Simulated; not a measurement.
# Simulated STM of Au(210), part 3 of 4

What would an STM show on Au(210) at several biases?

Plane-wave DFT, PBE-D3(BJ), built-in PAW (the session's first sound run).

So far, work function, upper face (eV): step 2 (relaxing the slab) 5.06; step 3 (images and spectra) 5.03.

### 4. Another functional: hamiltonian.xc = "lda"

This step: plane-wave DFT, LDA, built-in PAW; Tersoff-Hamann images, but for the change named below.

The geometry is kept and the functional is LDA; other changes against the main runs: but for the change named below files and no dispersion term, which doesn't act on the electrons.

input.yaml

```yaml
crystal:
  lattice:
    - [4.08, 0.0, 0.0]
    - [-2.04, 4.56157867, 0.0]
    - [0.0, 0.0, 25.2108416134]
  atoms:
    - { symbol: Au, position: [0.1, 0.2, 0.3371565349] }
    - { symbol: Au, position: [0.8, 0.6, 0.3733439716] }
    - { symbol: Au, position: [0.5, 0.0, 0.4095314083] }
    - { symbol: Au, position: [0.2034224254, 0.4055942536, 0.4475020841] }
    - { symbol: Au, position: [0.9050074036, 0.8082211591, 0.4850066782] }
    - { symbol: Au, position: [0.6020358164, 0.2017358402, 0.5215636908] }
    - { symbol: Au, position: [0.3015001266, 0.6006314241, 0.556569815] }
    - { symbol: Au, position: [0.0116156481, 0.0184616086, 0.5978700912] }
    - { symbol: Au, position: [0.7060896153, 0.4064991286, 0.6362317129] }
    - { symbol: Au, position: [0.402162786, 0.7989486998, 0.6623925358] }
kpoints:
  mp_grid: { grid: [16, 14, 1] }
hamiltonian:
  xc: lda
scf:
  occupations: { method: fermi_dirac, width: 0.05 }
  convergence: { dr2_threshold: 1.0e-09 }
  n_extra_bands: 22
efield:
  axis: 3
  dipole_correction: true
  ramp_position: 0.97
  ramp_width: 0.06
output:
  band_densities: [{ e_range: [-0.7, 0] }, { e_range: [0, 0.7] }]
  write_potential: true
  write_density: true
  volumetric_format: npy
```

Run with:

```console
dft run input.yaml --threads 4 --pin off --max-ram 6144MiB --backend cpu --events-out ev --progress --plain --runs-dir out
```

Numbers of over 12 decimals in the logs are rounded to 6 here.

The log of the run:

```text
[...]
Crystal: 10 atoms, lattice volume = 469.205 Å³
Basis set: ecut = 420 eV, 9201 PW (Γ)
Bands: 117, of which v1, the nominal top of the filled ones, is band 95 counted from 1 (94 counted from 0)
Symmetry: 1 space group operations
[...]
k-points: 114 of 224 (time reversal used)
[...]
SCF iter   1: F=—  HF=-128645.825909 eV  |F-HF|=—  |Δ(HF+E_count)|=         —  Δρ=5.57e-3  dr2=5.15e-1  ethr=1.77e-3  p=-0.004 e·Å  D=-1.53e-3 V/Å  ΔV_dip=0.04 eV  dr2_dipole=2.37e-3  V_vac-E_F(+/−)=4.97/4.93 eV  ⟨swp⟩=7.2  Hψ=55659  notcnv=0  defer=779
[...]
SCF iter   9: F=-128645.787797 eV  HF=-128645.787797 eV  |F-HF|=2.36e-9  |Δ(HF+E_count)|=   1.32e-9  Δρ=3.74e-7  dr2=5.27e-10  ethr=1.00e-12  p=-0.008 e·Å  D=-3.20e-3 V/Å  ΔV_dip=0.08 eV  dr2_dipole=3.01e-13  V_vac-E_F(+/−)=5.44/5.36 eV  ⟨swp⟩=18.7  Hψ=64802  notcnv=0
SCF 1 converged in 9 iterations: F = -128645.787797 eV  dr2 = 5.27e-10
[...]
SCF converged after 9 iterations
Free energy (F): -128645.787797 eV
[...]
Internal energy: -128645.764622 eV  (E = F + TS)
E sigma→0 (E₀):  -128645.776209 eV
Entropy (-TS):   -0.023175 eV (-2.318 meV/atom)
Fermi energy:    3.827701 eV
Dipole field:    D = -0.003202 V/Å  (p = -0.008303 e·Å, saw-weighted, corrected)
Work function:   Φ+ = 5.4412 eV   Φ− = 5.3605 eV
[...]
--- Band table (eV; the first three rows and the last of 114) ---
  k-point 0: bands = [... 91 lower, 2.3631, 2.4344, 2.9933, 4.7505, 5.6190, 6.0721, 6.5486, 6.9453, ... 18 higher]
  k-point 1: bands = [... 91 lower, 2.3278, 2.4532, 3.0112, 4.7048, 4.9871, 5.7585, 6.7069, 7.2109, ... 18 higher]
  k-point 2: bands = [... 91 lower, 2.3326, 2.4604, 3.0611, 3.9968, 4.6707, 5.1944, 6.2534, 7.3061, ... 18 higher]
  k-point 113: bands = [... 91 lower, 2.2542, 2.6159, 2.7322, 3.3942, 4.0381, 4.1516, 5.2912, 5.4395, ... 18 higher]
--- Band densities, each state counted as filled ---
  window                                       electrons  max residual (eV)  cut levels
  e_range: [-0.7, 0]                            2.303571             2.6e-6           0
  e_range: [0, 0.7]                             2.026786             2.1e-4           0
```

The job ended after 1.8 min (4 threads of Intel Xeon 6975P-C (Granite Rapids), shared host; peak memory 6 GiB; 7.2 min of CPU time).

Numbers from this step:

* energy at zero smearing: -128645.7762 eV
* work function, upper face: 5.441 eV
* work function, lower face: 5.361 eV
* dipole along the normal: -0.008303 e·Å
* decay constant at -0.7 V: 1.283 Å⁻¹
* decay constant at +0.7 V: 1.285 Å⁻¹
* step between the vacuum levels: 0.08072 eV

Tip height over the top atom over a1 and a2. Constant current at the density 2.532e-05 e/Å^3, sample bias -0.7 V.

Ten even steps from '0' (3.25 Å) to '9' (3.70 Å):
```
445556677888889888887776655544
556667788899999999888776665555
666778889999999999988776666556
667788899999999999887776666666
677788899999999988877766655666
667778888999888887766665555556
666777778888777766655555555555
555666666666666555544444444445
444555555555544444333333333344
333333333333333332222222222233
222222222222222222222222222222
111111111111111111111111111111
000000000001111112222221111100
000000000111122222332222211110
000000111222333444444333322111
111112223344455555555444333221
222233344556666666666655443332
333445556677778887777666554443
```
Columns: a1 from 0 to 0.967; rows upwards: a2 from 0 to 0.944.

Tip height over the top atom over a1 and a2. Constant current at the density 1.842e-05 e/Å^3, sample bias +0.7 V.

Ten even steps from '0' (3.27 Å) to '9' (3.69 Å):
```
333455667788899988887765544333
445566778899999999887766544433
455677889999999999887765554444
566778899999999998877665544445
566778899999999988776655544455
666778888999988877766555444455
566777788888877766655544444455
556666777776666655544444444445
455555555555555444443333334444
344444444444443333333333333333
222222222222233333333333333332
111111111112222233333333222222
100000001111222333333333222211
000000001112233344444333322110
000000011223344455554443322110
000011223344555666655544332211
111122344556667777766655433221
222334456677788888777665443322
```
Columns: a1 from 0 to 0.967; rows upwards: a2 from 0 to 0.944.

The work function comes to 5.44 eV, +0.41 eV from the first level.

### 5. Another functional: hamiltonian.xc = "rpbe"

This step: plane-wave DFT, RPBE, built-in PAW; Tersoff-Hamann images, but for the change named below.

The geometry is kept and the functional is RPBE; other changes against the main runs: but for the change named below files and no dispersion term, which doesn't act on the electrons.

Changes to input.yaml since step 4:

```diff
@@ -19,3 +19,3 @@
 hamiltonian:
-  xc: lda
+  xc: rpbe
 scf:
```

The log of the run:

```text
[...]
Crystal: 10 atoms, lattice volume = 469.205 Å³
Basis set: ecut = 420 eV, 9201 PW (Γ)
Bands: 117, of which v1, the nominal top of the filled ones, is band 95 counted from 1 (94 counted from 0)
Symmetry: 1 space group operations
[...]
k-points: 114 of 224 (time reversal used)
[...]
SCF iter   1: F=—  HF=-131632.992527 eV  |F-HF|=—  |Δ(HF+E_count)|=         —  Δρ=3.28e-3  dr2=3.60e-1  ethr=1.77e-3  p=-0.004 e·Å  D=-1.53e-3 V/Å  ΔV_dip=0.04 eV  dr2_dipole=2.71e-3  V_vac-E_F(+/−)=4.51/4.47 eV  ⟨swp⟩=7.0  Hψ=54856  notcnv=0  defer=787
[...]
SCF iter  10: F=-131632.980920 eV  HF=-131632.980920 eV  |F-HF|=1.46e-10  |Δ(HF+E_count)|=   1.14e-9  Δρ=1.29e-7  dr2=5.37e-11  ethr=1.00e-12  p=-0.008 e·Å  D=-2.93e-3 V/Å  ΔV_dip=0.07 eV  dr2_dipole=3.56e-13  V_vac-E_F(+/−)=4.86/4.78 eV  ⟨swp⟩=16.8  Hψ=55531  notcnv=0
SCF 1 converged in 10 iterations: F = -131632.980920 eV  dr2 = 5.37e-11
[...]
SCF converged after 10 iterations
Free energy (F): -131632.980920 eV
[...]
Internal energy: -131632.958517 eV  (E = F + TS)
E sigma→0 (E₀):  -131632.969719 eV
Entropy (-TS):   -0.022403 eV (-2.240 meV/atom)
Fermi energy:    4.396134 eV
Dipole field:    D = -0.002935 V/Å  (p = -0.007610 e·Å, saw-weighted, corrected)
Work function:   Φ+ = 4.8561 eV   Φ− = 4.7821 eV
[...]
--- Band table (eV; the first three rows and the last of 114) ---
  k-point 0: bands = [... 91 lower, 2.8463, 2.9216, 3.5405, 5.3293, 6.2218, 6.6826, 7.1701, 7.5339, ... 18 higher]
  k-point 1: bands = [... 91 lower, 2.8137, 2.9388, 3.5596, 5.2927, 5.5756, 6.3606, 7.3210, 7.7532, ... 18 higher]
  k-point 2: bands = [... 91 lower, 2.8189, 2.9459, 3.6137, 4.5828, 5.2568, 5.7746, 6.8734, 7.7775, ... 18 higher]
  k-point 113: bands = [... 91 lower, 2.7497, 3.1516, 3.2557, 3.9721, 4.6149, 4.7380, 5.8818, 6.0325, ... 18 higher]
--- Band densities, each state counted as filled ---
  window                                       electrons  max residual (eV)  cut levels
  e_range: [-0.7, 0]                            2.178571             3.5e-6           0
  e_range: [0, 0.7]                             2.008929             3.4e-4           0
```

Wall time 1.9 min (4 threads); peak memory 6 GiB; 7.4 min of CPU time.

This step gave:

| Quantity | Value |
| --- | --- |
| energy at zero smearing | -131632.9697 eV |
| work function, upper face | 4.856 eV |
| work function, lower face | 4.782 eV |
| dipole along the normal | -0.007610 e·Å |
| decay constant at -0.7 V | 1.207 Å⁻¹ |
| decay constant at +0.7 V | 1.204 Å⁻¹ |
| step between the vacuum levels | 0.07399 eV |

Tip height over the top atom over a1 and a2. Constant current at the density 3.300e-05 e/Å^3, sample bias -0.7 V.

Ten even steps from '_' (3.23 Å) to '@' (3.71 Å):
```
====++++++****####%%%%%%%%%%@@%%%%%%%%%%######****++++++====
++++****######%%%%%%@@@@@@@@@@@@@@@@%%%%%%####******++++++++
******####%%%%%%@@@@@@@@@@@@@@@@@@@@@@%%%%######************
**######%%%%%%@@@@@@@@@@@@@@@@@@@@@@%%%%%%####**************
**######%%%%%%@@@@@@@@@@@@@@@@@@%%%%%%######****************
**######%%%%%%%%%%@@@@@@%%%%%%%%%%######******++++++++++****
******########%%%%%%%%%%##########******++++++++++++++++++++
++++************####************++++++==================++++
====++++++++++++++++++++++++==========------------------====
----------========------------------::::::::::::::::::------
::::::::::::::::::::::::::::::::::::::::::::::::::::::::::::
............................................................
______________________..........::::::::::::::::..........__
__________________......::::::::::--------::::::::::......__
____________......::::::------============--------::::......
..........::::::----======++++++++++++++++++====------::::..
::::::::----======++++**********************++++====------::
----======++++******########%%%%%%########******++++======--
```
Columns: a1 from 0 to 0.967; rows upwards: a2 from 0 to 0.944.

Tip height over the top atom over a1 and a2. Constant current at the density 2.647e-05 e/Å^3, sample bias +0.7 V.

Values in Å, 12 rows by 16 columns, each cell a mean:
```
3.42 3.46 3.50 3.55 3.60 3.64 3.66 3.67 3.66 3.65 3.61 3.57 3.52 3.47 3.43 3.41
3.47 3.52 3.56 3.61 3.65 3.68 3.69 3.69 3.68 3.66 3.62 3.57 3.53 3.48 3.45 3.45
3.52 3.56 3.61 3.65 3.67 3.69 3.70 3.69 3.67 3.64 3.60 3.55 3.51 3.48 3.47 3.49
3.53 3.57 3.61 3.64 3.66 3.67 3.67 3.66 3.63 3.60 3.56 3.52 3.49 3.47 3.48 3.50
3.52 3.55 3.58 3.60 3.61 3.61 3.60 3.58 3.56 3.53 3.50 3.47 3.46 3.45 3.47 3.49
3.49 3.51 3.52 3.53 3.54 3.53 3.52 3.51 3.49 3.47 3.45 3.44 3.43 3.44 3.45 3.47
3.42 3.42 3.43 3.43 3.43 3.43 3.42 3.42 3.42 3.41 3.41 3.41 3.41 3.41 3.41 3.41
3.35 3.35 3.34 3.34 3.35 3.36 3.37 3.38 3.39 3.40 3.40 3.40 3.39 3.39 3.38 3.37
3.29 3.27 3.27 3.28 3.30 3.33 3.36 3.39 3.41 3.42 3.42 3.42 3.40 3.38 3.35 3.32
3.27 3.25 3.26 3.29 3.33 3.37 3.41 3.44 3.46 3.47 3.46 3.45 3.42 3.39 3.35 3.30
3.30 3.30 3.32 3.37 3.42 3.46 3.50 3.53 3.54 3.54 3.53 3.50 3.47 3.42 3.37 3.32
3.35 3.36 3.40 3.45 3.50 3.55 3.58 3.60 3.61 3.60 3.58 3.54 3.50 3.45 3.40 3.36
```
Columns: a1 from 0 to 0.967; rows upwards: a2 from 0 to 0.944.

The work function comes to 4.86 eV, -0.18 eV from the first level.

### 6. The same run with other settings

This step: plane-wave DFT, PBE-D3(BJ), built-in PAW; Tersoff-Hamann images.

A run with a changed input: it repeats the earlier run that gave the images with kpoints.mp_grid.grid from [16, 14, 1] to [4, 4, 1]; its output block differs too.

Changes to input.yaml since step 5:

```diff
@@ -17,5 +17,6 @@
 kpoints:
-  mp_grid: { grid: [16, 14, 1] }
+  mp_grid: { grid: [4, 4, 1] }
 hamiltonian:
-  xc: rpbe
+  xc: pbe
+  dispersion: d3bj
 scf:
```

The log of the run:

```text
[...]
Crystal: 10 atoms, lattice volume = 469.205 Å³
Basis set: ecut = 420 eV, 9201 PW (Γ)
Bands: 117, of which v1, the nominal top of the filled ones, is band 95 counted from 1 (94 counted from 0)
Symmetry: 1 space group operations
[...]
k-points: 10 of 16 (time reversal used)
[...]
SCF iter   1: F=—  HF=-131495.981738 eV  |F-HF|=—  |Δ(HF+E_count)|=         —  Δρ=2.70e-3  dr2=4.17e-1  ethr=1.77e-3  p=-0.004 e·Å  D=-1.53e-3 V/Å  ΔV_dip=0.04 eV  dr2_dipole=1.66e-3  V_vac-E_F(+/−)=4.70/4.66 eV  ⟨swp⟩=7.4  Hψ=4870  notcnv=0  defer=55
[...]
SCF iter  11: F=-131495.970176 eV  HF=-131495.970176 eV  |F-HF|=3.20e-10  |Δ(HF+E_count)|=  9.60e-10  Δρ=1.33e-7  dr2=8.49e-11  ethr=1.00e-12  p=-0.007 e·Å  D=-2.88e-3 V/Å  ΔV_dip=0.07 eV  dr2_dipole=6.58e-13  V_vac-E_F(+/−)=5.17/5.10 eV  ⟨swp⟩=14.8  Hψ=4623  notcnv=0
SCF 1 converged in 11 iterations: F = -131495.970176 eV  dr2 = 8.49e-11
[...]
SCF converged after 11 iterations
Free energy (F): -131495.970176 eV
[...]
Internal energy: -131495.945531 eV  (E = F + TS)
E sigma→0 (E₀):  -131495.957854 eV
Entropy (-TS):   -0.024644 eV (-2.464 meV/atom)
Fermi energy:    4.111396 eV
Dipole field:    D = -0.002884 V/Å  (p = -0.007477 e·Å, saw-weighted, corrected)
Work function:   Φ+ = 5.1708 eV   Φ− = 5.0981 eV
[...]
--- Band table (eV; the first three rows and the last of 10) ---
  k-point 0: bands = [... 91 lower, 2.7021, 2.7692, 3.3751, 5.1581, 6.0350, 6.4942, 6.9794, 7.3733, ... 18 higher]
  k-point 1: bands = [... 91 lower, 2.6998, 2.8042, 3.1489, 3.6891, 4.1431, 5.4932, 5.7163, 7.5327, ... 18 higher]
  k-point 2: bands = [... 91 lower, 2.7149, 2.7247, 2.8833, 3.1149, 3.1744, 4.7503, 5.2122, 6.5325, ... 18 higher]
  k-point 9: bands = [... 91 lower, 2.5980, 2.9874, 3.0925, 3.7956, 4.4384, 4.5555, 5.7037, 5.8502, ... 18 higher]
--- Band densities, each state counted as filled ---
  window                                       electrons  max residual (eV)  cut levels
  e_range: [-0.7, 0]                            2.250000             2.1e-6           0
  e_range: [0, 0.7]                             1.875000             4.9e-5           0
```

It took 9.1 s on 4 threads; peak memory 1.7 GiB; 35 s of CPU time.

```csv
quantity,this run,earlier run,difference
"work function, upper face (eV)",5.171,5.033,0.14
"work function, lower face (eV)",5.098,4.957,0.14
dipole along the normal (e·Å),-0.007477,-0.007768,2.9e-4
decay constant at -0.7 V (Å⁻¹),1.222,1.232,-0.010
"corrugation at -0.7 V, setpoint from 3.5 Å (Å)",0.4057,0.4746,-0.069
decay constant at +0.7 V (Å⁻¹),1.286,1.231,0.056
"corrugation at +0.7 V, setpoint from 3.5 Å (Å)",0.8070,0.4441,0.36
```

What moves beyond 0.01 in its unit (for the dipole 0.5 % and 5e-5 e·Å, for corrugations under 0.1 Å a tenth of their size): corrugation at +0.7 V, setpoint from 3.5 Å (+0.363 Å), work function, lower face (+0.141 eV), work function, upper face (+0.138 eV), corrugation at -0.7 V, setpoint from 3.5 Å (-0.0689 Å) and dipole along the normal (+0.00029 e·Å), among others.

The change shows in the results, which are not taken further.

(Continued in part 4 of 4.)

[Logs are printed without paths, hosts, clocks, repeated set-up lines and the standing remarks that a program may print on its own settings, such as how far it seeks lower states.]

[Hosts, paths, dates, database ids (printed as entryN), source tags and the programs' standing remarks are cut or masked in the printed files.]
